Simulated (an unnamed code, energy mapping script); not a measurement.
**Spin model of CrCuO2 from collinear orders**

Wanted: the magnetic order of CrCuO2, its couplings and an estimate of its ordering temperature, by LDA+U (2.8/4.8 eV).

Program: the unnamed code. Level of theory: LDA with U = 2.8 eV on Cr d and U = 4.8 eV on Cu d, ortho-atomic projectors, SCF threshold 1e-05 eV; plane waves, U on orthogonalised atomic orbitals unless named otherwise, collinear spin, no spin–orbit coupling. Results are calculated unless marked as measured.

### Step 1. Set-up

It takes space group R-3m (No. 166, trigonal). The conventional cell has a = 2.973 Å, b = 2.973 Å, c = 17.100 Å, α = 90.00°, β = 90.00°, γ = 120.00°. Cr has 6 O at 1.99 Å nearest. Nearest to Cu lie 2 O at 1.85 Å. Nearest to O lie 1 Cu at 1.85 Å and 3 Cr at 1.99 Å. Farther neighbours and most contacts between anions are not listed.

Coordinates:

```cif
data_structure
_symmetry_space_group_name_H-M 'P 1'
_symmetry_Int_Tables_number 1
_cell_length_a 5.9529
_cell_length_b 5.9529
_cell_length_c 5.9529
_cell_angle_alpha 28.925
_cell_angle_beta 28.925
_cell_angle_gamma 28.925
_cell_volume 43.64
loop_
_atom_site_label
_atom_site_type_symbol
_atom_site_fract_x
_atom_site_fract_y
_atom_site_fract_z
_atom_site_occupancy
Cr1 Cr 0.50000 0.50000 0.50000 1
Cu2 Cu 0.00000 0.00000 0.00000 1
O3 O 0.10792 0.10792 0.10792 1
O4 O 0.89208 0.89208 0.89208 1
```

A Hubbard U penalises fractional filling of the shell. It raises the cost of virtual hops to the neighbours, so couplings that rest on such hops usually weaken. Settings are also changed on purpose: SCF threshold 1e-05 eV.

### Step 2. A run to fix the orbital filling

A corrected shell can settle in several orbital fillings. One parallel run, with an occupation width a fifth wider than the orders use, therefore is to supply the occupation matrices. All orders start from them.

Input file input.yaml:

```yaml
crystal:
  lattice:
    - [1.4867, 0.858346645, 5.7]
    - [-1.4867, 0.858346645, 5.7]
    - [0.0, -1.71669329, 5.7]
  atoms:
    - { symbol: Cr, position: [0.5, 0.5, 0.5], spin: 3.0 }
    - { symbol: Cu, position: [0.0, 0.0, 0.0] }
    - { symbol: O, position: [0.10792, 0.10792, 0.10792] }
    - { symbol: O, position: [0.89208, 0.89208, 0.89208] }
magnetization:
  spin_polarized: true
kpoints:
  mp_grid: { grid: [10, 10, 10] }
hamiltonian:
  xc: lda
  hubbard:
    sites:
      - { species: Cr, l: d, u_eff: 2.8 }
      - { species: Cu, l: d, u_eff: 4.8 }
    projectors: ortho-atomic
scf:
  occupations: { method: fermi_dirac, width: 0.06 }
  convergence: { dr2_threshold: 1.0e-05 }
output:
  eigenvalues: true
```

Command:

```
dft run input.yaml --threads 4 --pin off --max-ram 8192MiB --backend cpu --events-out ev --progress --plain --runs-dir out
```

Numbers of over 12 decimals in the logs are rounded to 6 here.

Output:

```text
basis.fft_grid_basis auto: the FFT boxes are laid along the combinations [[1, 0, -1], [0, 1, -1], [0, 0, 1]] of the cell's own vectors, 2.973, 2.973 and 5.953 Å long. The dense box has 20×20×40 points. Along the cell's own vectors, as sized, it would have 40×40×40, 4.00 times as many. Of the 12 symmetry operations that the crystal satisfies within crystal.symmetry.tolerance (time reversal apart; of a slab, those that [...]
Engine: dft, x86_64-unknown-linux-gnu
Pseudopotentials: kind: paw
Pseudopotential: Cr, paw, valence charge 14, recommended cutoff 420 eV (normal), Cr.paw
Pseudopotential: Cu, paw, valence charge 19, recommended cutoff 420 eV (normal), Cu.paw
Pseudopotential: O, paw, valence charge 6, recommended cutoff 420 eV (normal), O.paw
Functional definition: SPW92
  exchange = slater_x
  correlation = pw_c
Crystal: 4 atoms, lattice volume = 43.643 Å³
Basis set: ecut = 420 eV, 817 PW (Γ), FFT grids on a1−a3, a2−a3, a3
Bands: 29, of which v1, the nominal top of the filled ones, is band 23 counted from 1 (22 counted from 0)
Symmetry: 12 space group operations
Space group: R-3m (ITA 166), of the structure as read, at distance tolerance 3.5e-5 Å
Magnetic group: BNS 166.97 (UNI 1327), of the structure as read, at distance tolerance 3.5e-5 Å
k-points: 116 of 1000
Non-local potential: Cr, projectors of the file, l = 0: 3, l = 1: 2, l = 2: 3, l = 3: 1
Non-local potential: Cu, projectors of the file, l = 0: 3, l = 1: 2, l = 2: 3, l = 3: 1
Non-local potential: O, projectors of the file, l = 0: 2, l = 1: 2, l = 2: 1
PAW form: soft (Blöchl's): semilocal exchange-correlation on the pseudo side does not see the compensation charge
PAW frozen core: Cr, regenerated for the run's functional, and the local potential with it (the file was generated under x = pbe(κ = 0.804, μ = 0.219515), c = pbe(β = 0.066725))
PAW frozen core: Cu, regenerated for the run's functional, and the local potential with it (the file was generated under x = pbe(κ = 0.804, μ = 0.219515), c = pbe(β = 0.066725))
PAW frozen core: O, regenerated for the run's functional, and the local potential with it (the file was generated under x = pbe(κ = 0.804, μ = 0.219515), c = pbe(β = 0.066725))
PAW one-centre angular grid: Cr, 590 points (default); XC on 64 Gauss nodes
PAW one-centre angular grid: Cu, 590 points (default); XC on 64 Gauss nodes
PAW one-centre angular grid: O, 110 points (default); XC on 64 Gauss nodes
Initial density: superposition of atomic densities (chi_scale 0.1, normalization cell, long waves kept (reshape's long-wave potential 0.32 eV rms))
Starting moments: Σ|m| = 3 μB on 1 of 4 sites
Initial wavefunctions: pseudopotential atomic-orbital guess
Functional: x = slater, c = lda
[...]
SCF iter  14: F=—  HF=-10987.431929 eV  |F-HF|=—  |Δ(HF+E_count)|=   4.81e-4  Δρ=3.14e-4 (↑1.93e-4 ↓3.14e-4)  dr2=4.21e-5  dr2_m=1.58e-5  M=3.000 μB ∫|m|=3.167 μB  β_m=0.78  ethr=9.91e-9  ⟨swp⟩=3.2  Hψ=15336  notcnv=0
SCF iter  15: F=—  HF=-10987.432001 eV  |F-HF|=—  |Δ(HF+E_count)|=   7.20e-5  Δρ=5.00e-4 (↑4.93e-4 ↓5.00e-4)  dr2=2.75e-4  dr2_m=9.53e-7  M=3.000 μB ∫|m|=3.165 μB  β_m=0.52  ethr=9.91e-9  ⟨swp⟩=3.0  Hψ=13876  notcnv=0  recentre
iter 16 met the thresholds in force, and the SCF goes on: an eigenvalue changes by 1.68 meV, over its tolerance of 0.50 meV (output.eigenvalues, Limitations)
SCF iter  16: F=-10987.431934 eV  HF=-10987.431934 eV  |F-HF|=1.68e-8  |Δ(HF+E_count)|=   6.72e-5  Δρ=3.02e-5 (↑3.02e-5 ↓2.16e-5)  dr2=1.26e-7  dr2_m=2.31e-7  M=3.000 μB ∫|m|=3.164 μB  β_m=0.70  ethr=9.91e-9  ⟨swp⟩=3.2  Hψ=26099  notcnv=0
SCF iter  17: F=-10987.431934 eV  HF=-10987.431934 eV  |F-HF|=2.25e-8  |Δ(HF+E_count)|=   7.61e-8  Δρ=1.06e-5 (↑6.69e-6 ↓1.06e-5)  dr2=3.68e-8  dr2_m=2.23e-8  M=3.000 μB ∫|m|=3.164 μB  ethr=2.79e-10  ⟨swp⟩=1.1  Hψ=17386  notcnv=0
SCF 1 converged in 17 iterations: F = -10987.431934 eV  dr2 = 3.68e-8
[...]
SCF converged after 17 iterations
an eigenvalue changed by more than its tolerance at an iteration that met the thresholds in force, so the SCF went on 1 time: the last check found none over its tolerance
Magnetization: 3.0000 μB (24.0000 up, 21.0000 down)
Absolute magnetization: 3.1658 μB (∫|ρ↑−ρ↓|, with the PAW one-centre terms)
Spin contamination: 0.0335 ħ² per cell (⟨S²⟩ above its minimum at these occupations)
Per-site moments (μB) at R_I (Å): [(2.463846, 0.820470), (-0.000423202, 0.761241), (-0.028113, 0.761241), (-0.028113, 0.761241)]
Free energy (F): -10987.431934 eV
Harris-Foulkes:  -10987.431934 eV  (|F-HF|=2.25e-8)
Internal energy: -10987.431934 eV  (E = F + TS)
E sigma→0 (E₀):  -10987.431934 eV
Entropy (-TS):   -0.000000 eV (-0.000 meV/atom)
Fermi energy:    11.544270 eV
--- Per-component energies (eV) ---
  E_band       = -697.454963
  E_kinetic    = 988.818764
  E_local      = -6918.279496  (includes V_loc(G=0)·N_el)
  E_nonlocal   = 588.628947
  E_hartree    = 2960.870389
  E_xc         = -369.002022
  E_vxc        = -475.024345  (∫ρ·V_xc dr)
  E_hubbard    = 2.079677  (on-site DFT+U / exact-exchange correction)
  E_vhub       = -25.397288  (the Hubbard potential's part of the band-sum identity)
  E_paw        = -3036.151890  (= ΣΔE_a)
  E_vpaw       = -777.945815  (= ΣTr[D̂ρ^β])
  E_aug_tail   = 0.005550  (compensation charges beyond the density's cutoff)
  E_ewald      = -5205.410481
  E_core_change = 1.008628  (= ΣΔE_core)
  E_smearing   = -0.000000  (= −TS)
  E_closure    = 0.000000  (closes the sum)
  Σ components = -10987.431934   (vs F -10987.431934, Δ=0.00e0)
--- Band table (eV; the first three rows and the last of 232) ---
  k-point 0 ↑: bands = [... 19 lower, 8.6512, 8.6512, 9.0041, 9.0041, 9.6288, 13.3602, 14.2125, 14.2125, ... 2 higher]
  k-point 1 ↑: bands = [... 19 lower, 8.1349, 8.1809, 9.3266, 9.4688, 9.6702, 13.5114, 13.9659, 14.1554, ... 2 higher]
  k-point 2 ↑: bands = [... 19 lower, 8.0041, 8.3742, 9.5122, 9.8147, 9.8698, 13.4175, 13.9486, 14.0388, ... 2 higher]
  k-point 115 ↓: bands = [... 19 lower, 9.5452, 9.5452, 13.8589, 13.8589, 14.5441, 14.5648, 15.8214, 15.8214, ... 2 higher]
Occupation matrices written to <dir>
```

Wall time 7.7 s (4 threads of Intel Xeon at 2.70GHz, shared host); peak memory 0.58 GiB; 27 s of CPU time.

Reading the cycles: dr2 is the Hartree energy of the density residual (eV), the measure of convergence; HF is the Harris–Foulkes estimate of the energy, which meets the free energy F at convergence.

Residual by cycle:

cycle, log10 residual and a bar from the least value:
```
        1        0.3 ##############################
        2       -0.3 ############################
        4       -1.5 #######################
        5       -2.1 #####################
        7       -2.4 ####################
        8       -3.6 ###############
       10       -3.2 ################
       11       -4.0 ##############
       13       -2.5 ###################
       14       -4.4 ############
       16       -6.9 ##
       17       -7.4
```

The run finished with changed settings (dr2 = 1e-05); it serves as a test.

### Step 3. Order 1: parallel, cell A of 8 atoms

Each cell gets its own parallel run on the same mesh, so that most of the mesh error cancels in the differences.

Input file input.yaml:

```yaml
crystal:
  lattice:
    - [-2.9734, 0.0, 0.0]
    - [0.0, 5.15007987, 0.0]
    - [1.4867, -0.858346645, -5.7]
  atoms:
    - { symbol: Cr, position: [0.25, 0.75, 0.5], spin: 3.0 }
    - { symbol: Cr, position: [0.75, 0.25, 0.5], spin: 3.0 }
    - { symbol: Cu, position: [0.0, 0.0, 0.0] }
    - { symbol: Cu, position: [0.5, 0.5, 0.0] }
    - { symbol: O, position: [0.83812, 0.94604, 0.67624] }
    - { symbol: O, position: [0.33812, 0.44604, 0.67624] }
    - { symbol: O, position: [0.66188, 0.55396, 0.32376] }
    - { symbol: O, position: [0.16188, 0.05396, 0.32376] }
magnetization:
  spin_polarized: true
kpoints:
  mp_grid: { grid: [9, 5, 9] }
hamiltonian:
  xc: lda
  hubbard:
    sites:
      - { species: Cr, l: d, u_eff: 2.8 }
      - { species: Cu, l: d, u_eff: 4.8 }
      - { site: 0, l: d, u_eff: 2.8, starting_ns: [{ spin: up, occupation_matrix: cr1_major }, { spin: down, occupation_matrix: cr1_minor }] }
      - { site: 1, l: d, u_eff: 2.8, starting_ns: [{ spin: up, occupation_matrix: cr1_major }, { spin: down, occupation_matrix: cr1_minor }] }
      - { site: 2, l: d, u_eff: 4.8, starting_ns: [{ spin: up, occupation_matrix: cu2_major }, { spin: down, occupation_matrix: cu2_minor }] }
      - { site: 3, l: d, u_eff: 4.8, starting_ns: [{ spin: up, occupation_matrix: cu2_major }, { spin: down, occupation_matrix: cu2_minor }] }
    projectors: ortho-atomic
    occupation_matrices:
      cr1_major:
        matrix:
          - [0.987, 0.0, 0.0, 0.0, 0.0]
          - [0.0, 0.586, 0.0, 0.0, -0.306]
          - [0.0, 0.0, 0.586, -0.306, 0.0]
          - [0.0, 0.0, -0.306, 0.751, 0.0]
          - [0.0, -0.306, 0.0, 0.0, 0.751]
      cr1_minor:
        matrix:
          - [0.076, 0.0, 0.0, 0.0, 0.0]
          - [0.0, 0.178, 0.0, 0.0, 0.07]
          - [0.0, 0.0, 0.178, 0.07, 0.0]
          - [0.0, 0.0, 0.07, 0.151, 0.0]
          - [0.0, 0.07, 0.0, 0.0, 0.151]
      cu2_major:
        matrix:
          - [0.895, 0.0, 0.0, 0.0, 0.0]
          - [0.0, 0.995, 0.0, 0.0, 0.0]
          - [0.0, 0.0, 0.995, 0.0, 0.0]
          - [0.0, 0.0, 0.0, 0.996, 0.0]
          - [0.0, 0.0, 0.0, 0.0, 0.996]
      cu2_minor:
        matrix:
          - [0.896, 0.0, 0.0, 0.0, 0.0]
          - [0.0, 0.993, 0.0, 0.0, 0.0]
          - [0.0, 0.0, 0.993, 0.0, 0.0]
          - [0.0, 0.0, 0.0, 0.996, 0.0]
          - [0.0, 0.0, 0.0, 0.0, 0.996]
scf:
  occupations: { method: fermi_dirac, width: 0.05 }
  convergence: { dr2_threshold: 1.0e-05 }
output:
  eigenvalues: true
```

Output:

```text
[...]
Crystal: 8 atoms, lattice volume = 87.286 Å³
Basis set: ecut = 420 eV, 1683 PW (Γ)
Bands: 58, of which v1, the nominal top of the filled ones, is band 45 counted from 1 (44 counted from 0)
Symmetry: 8 space group operations
[...]
k-points: 115 of 405
[...]
Starting moments: Σ|m| = 6 μB on 2 of 8 sites
[...]
SCF iter   1: F=—  HF=-21974.699739 eV  |F-HF|=—  |Δ(HF+E_count)|=         —  Δρ=5.57e-2 (↑5.57e-2 ↓3.26e-2)  dr2=4.35e0  dr2_m=6.62e-1  M=6.000 μB ∫|m|=6.201 μB  β_m=0.30  ethr=3.10e-3  ⟨swp⟩=5.8  Hψ=41811  notcnv=0  defer=17
[...]
spin=Collinear: Resta preconditioning applied to the charge; magnetization (m = ρ↑ − ρ↓) channel mixes plain (no charge-response kernel on spin).
SCF iter   2: F=—  HF=-21974.594989 eV  |F-HF|=—  |Δ(HF+E_count)|=   1.05e-1  Δρ=3.35e-2 (↑3.35e-2 ↓2.25e-2)  dr2=1.18e0  dr2_m=2.83e-1  M=6.000 μB ∫|m|=6.257 μB  β_m=1.00  ethr=3.10e-3  ⟨swp⟩=2.4  Hψ=19460  notcnv=0  defer=1345
[...]
SCF iter  15: F=-21974.863630 eV  HF=-21974.863631 eV  |F-HF|=6.18e-7  |Δ(HF+E_count)|=   1.01e-6  Δρ=1.47e-5 (↑1.47e-5 ↓9.70e-6)  dr2=6.35e-7  dr2_m=2.38e-8  M=6.000 μB ∫|m|=6.329 μB  ethr=4.76e-9  ⟨swp⟩=2.1  Hψ=36473  notcnv=0
SCF 1 converged in 15 iterations: F = -21974.863630 eV  dr2 = 6.35e-7
[...]
SCF converged after 15 iterations
[...]
Magnetization: 6.0000 μB (48.0000 up, 42.0000 down)
Absolute magnetization: 6.3315 μB (∫|ρ↑−ρ↓|, with the PAW one-centre terms)
[...]
Per-site moments (μB) at R_I (Å): [(2.463827, 0.820470), (2.463827, 0.820470), (-0.000416837, 0.7612407), (-0.000416837, 0.7612407), (-0.028106, 0.761241), (-0.028106, 0.761241), (-0.028106, 0.7612407), (-0.028106, 0.7612407)]
Free energy (F): -21974.863630 eV
[...]
Internal energy: -21974.863630 eV  (E = F + TS)
E sigma→0 (E₀):  -21974.863630 eV
Fermi energy:    11.541892 eV
[...]
--- Specified on-site occupations, and those of the state reported ---
  electrons in the specified blocks: 28.2920 specified, 28.2929 found
  site 2 (l=d) ↓: largest change of an orbital's occupation 0.0025; electrons 4.8740 specified, 4.8779 found; spectral distance 0.0036
[...]
site 2 (l=d) ↑: largest change of an orbital's occupation 0.0021; electrons 4.8770 specified, 4.8737 found; spectral distance 0.0030
[...]
--- Band table (eV; the first three rows and the last of 230) ---
  k-point 0 ↑: bands = [... 41 lower, 8.9740, 9.0046, 9.0046, 9.4844, 9.6292, 9.9490, 10.0259, 13.3603, ... 9 higher]
  k-point 1 ↑: bands = [... 41 lower, 8.8976, 9.0443, 9.0443, 9.4864, 9.7572, 9.8721, 10.1443, 13.4499, ... 9 higher]
  k-point 2 ↑: bands = [... 41 lower, 8.8501, 9.2048, 9.2048, 9.4904, 9.8310, 9.9836, 10.2861, 13.5502, ... 9 higher]
  k-point 114 ↓: bands = [... 41 lower, 9.9227, 13.2697, 13.6018, 14.0098, 14.5614, 14.7356, 14.7757, 14.8487, ... 9 higher]
Occupation matrices written to <dir>
```

Elapsed: 46 s, on 4 threads; peak memory 1.2 GiB; 2.8 min of CPU time.

The run ends ferromagnetic.

### Step 4. Order 2: compensated +−, cell A of 8 atoms

This order reverses 4 of the 6 neighbours at 2.97 Å, 4 of the 6 neighbours at 5.15 Å and 2 of the 12 neighbours at 5.95 Å, counted for an average magnetic atom.

Changes to input.yaml since step 3:

```diff
@@ -7,3 +7,3 @@
     - { symbol: Cr, position: [0.25, 0.75, 0.5], spin: 3.0 }
-    - { symbol: Cr, position: [0.75, 0.25, 0.5], spin: 3.0 }
+    - { symbol: Cr, position: [0.75, 0.25, 0.5], spin: -3.0 }
     - { symbol: Cu, position: [0.0, 0.0, 0.0] }
@@ -25,3 +25,3 @@
       - { site: 0, l: d, u_eff: 2.8, starting_ns: [{ spin: up, occupation_matrix: cr1_major }, { spin: down, occupation_matrix: cr1_minor }] }
-      - { site: 1, l: d, u_eff: 2.8, starting_ns: [{ spin: up, occupation_matrix: cr1_major }, { spin: down, occupation_matrix: cr1_minor }] }
+      - { site: 1, l: d, u_eff: 2.8, starting_ns: [{ spin: up, occupation_matrix: cr1_minor }, { spin: down, occupation_matrix: cr1_major }] }
       - { site: 2, l: d, u_eff: 4.8, starting_ns: [{ spin: up, occupation_matrix: cu2_major }, { spin: down, occupation_matrix: cu2_minor }] }
```

Output:

```text
Warning: crystal.symmetry: narrowed to the stabiliser of the occupation matrices — unitary ops 4 → 4, anti-unitary 4 → 0; lowered by the specified shells (site 2, l: d), (site 3, l: d); largest admitted image defect 4.4e-16, smallest excluded 2.0e-3 — at a rounding scale rather than a splitting's, so precision (not physics) most likely lowered the group: (i) a fixed point transcribed at too few decimals — re-emit the block at full precision (to 7 decimals or more, rounded to nearest) from a symmetrised source (a converged report's `n_mat` / `n_mat_spinor`) (of a frozen-density pass: in the run whose state it reads); [rest of the remark cut]
[...]
Crystal: 8 atoms, lattice volume = 87.286 Å³
Basis set: ecut = 420 eV, 1683 PW (Γ)
Bands: 58, of which v1, the nominal top of the filled ones, is band 45 counted from 1 (44 counted from 0)
Symmetry: 4 space group operations
[...]
k-points: 115 of 405
[...]
Starting moments: Σ|m| = 6 μB on 2 of 8 sites
Starting magnetic order: antiferromagnet; a translation exchanges its spin sublattices: spin-degenerate at every k-point
[...]
SCF iter   1: F=—  HF=-21974.738646 eV  |F-HF|=—  |Δ(HF+E_count)|=         —  Δρ=4.73e-2 (↑4.73e-2 ↓4.73e-2)  dr2=4.77e0  dr2_m=7.36e-1  M=-0.000 μB ∫|m|=6.003 μB  β_m=0.30  ethr=3.10e-3  ⟨swp⟩=5.0  Hψ=40491  notcnv=0  defer=272
[...]
SCF iter  12: F=-21974.856266 eV  HF=-21974.856268 eV  |F-HF|=1.12e-6  |Δ(HF+E_count)|=   8.30e-7  Δρ=1.80e-5 (↑1.80e-5 ↓1.80e-5)  dr2=9.78e-7  dr2_m=2.42e-8  M=0.000 μB ∫|m|=6.193 μB  ethr=5.97e-9  ⟨swp⟩=2.0  Hψ=40986  notcnv=0
SCF 1 converged in 12 iterations: F = -21974.856266 eV  dr2 = 9.78e-7
[...]
SCF converged after 12 iterations
[...]
Magnetization: 0.0000 μB (45.0000 up, 45.0000 down)
Absolute magnetization: 6.2110 μB (∫|ρ↑−ρ↓|, with the PAW one-centre terms)
[...]
Per-site moments (μB) at R_I (Å): [(2.426611, 0.820470), (-2.426611, 0.820470), (1.208405882488386e-9, 0.7612407), (1.2084060836449837e-9, 0.7612407), (-0.010110, 0.761241), (0.010110, 0.761241), (-0.010110, 0.7612407), (0.010110, 0.7612407)]
Free energy (F): -21974.856266 eV
[...]
Internal energy: -21974.856266 eV  (E = F + TS)
E sigma→0 (E₀):  -21974.856266 eV
Fermi energy:    11.550163 eV
[...]
--- Specified on-site occupations, and those of the state reported ---
  electrons in the specified blocks: 28.2920 specified, 28.2916 found
[...]
--- Band table (eV; the first three rows and the last of 230) ---
  k-point 0 ↑: bands = [... 41 lower, 9.1558, 9.3572, 9.6034, 10.0492, 12.9246, 13.5880, 13.6051, 13.7424, ... 9 higher]
  k-point 1 ↑: bands = [... 41 lower, 9.1356, 9.3693, 9.6526, 10.0657, 13.0497, 13.5921, 13.6336, 13.7398, ... 9 higher]
  k-point 2 ↑: bands = [... 41 lower, 9.1838, 9.4011, 9.7317, 10.1147, 13.3554, 13.6005, 13.6544, 13.8253, ... 9 higher]
  k-point 114 ↓: bands = [... 41 lower, 9.4504, 9.7068, 10.1094, 10.2538, 13.0891, 13.5730, 14.1034, 14.2850, ... 9 higher]
Occupation matrices written to <dir>
```

Run time: 28 s. Hardware: 4 threads; peak memory 1.2 GiB.

The run ends antiferromagnetic, 3.68 meV a magnetic atom above the parallel order of its cell.

(Continued in part 2 of 3.)

[Logs and program files are shortened in this print: banners, set-up blocks, solver, clock and traceback lines can be left out without a mark of their own.]

[Logs are printed without paths, hosts, clocks, repeated set-up lines and the standing remarks that a program may print on its own settings, such as how far it seeks lower states.]

[Hosts, paths, dates, database ids (printed as entryN), source tags and the programs' standing remarks are cut or masked in the printed files.]

[Where a cell is said to come from a database of computed structures, the database is the Materials Project.]
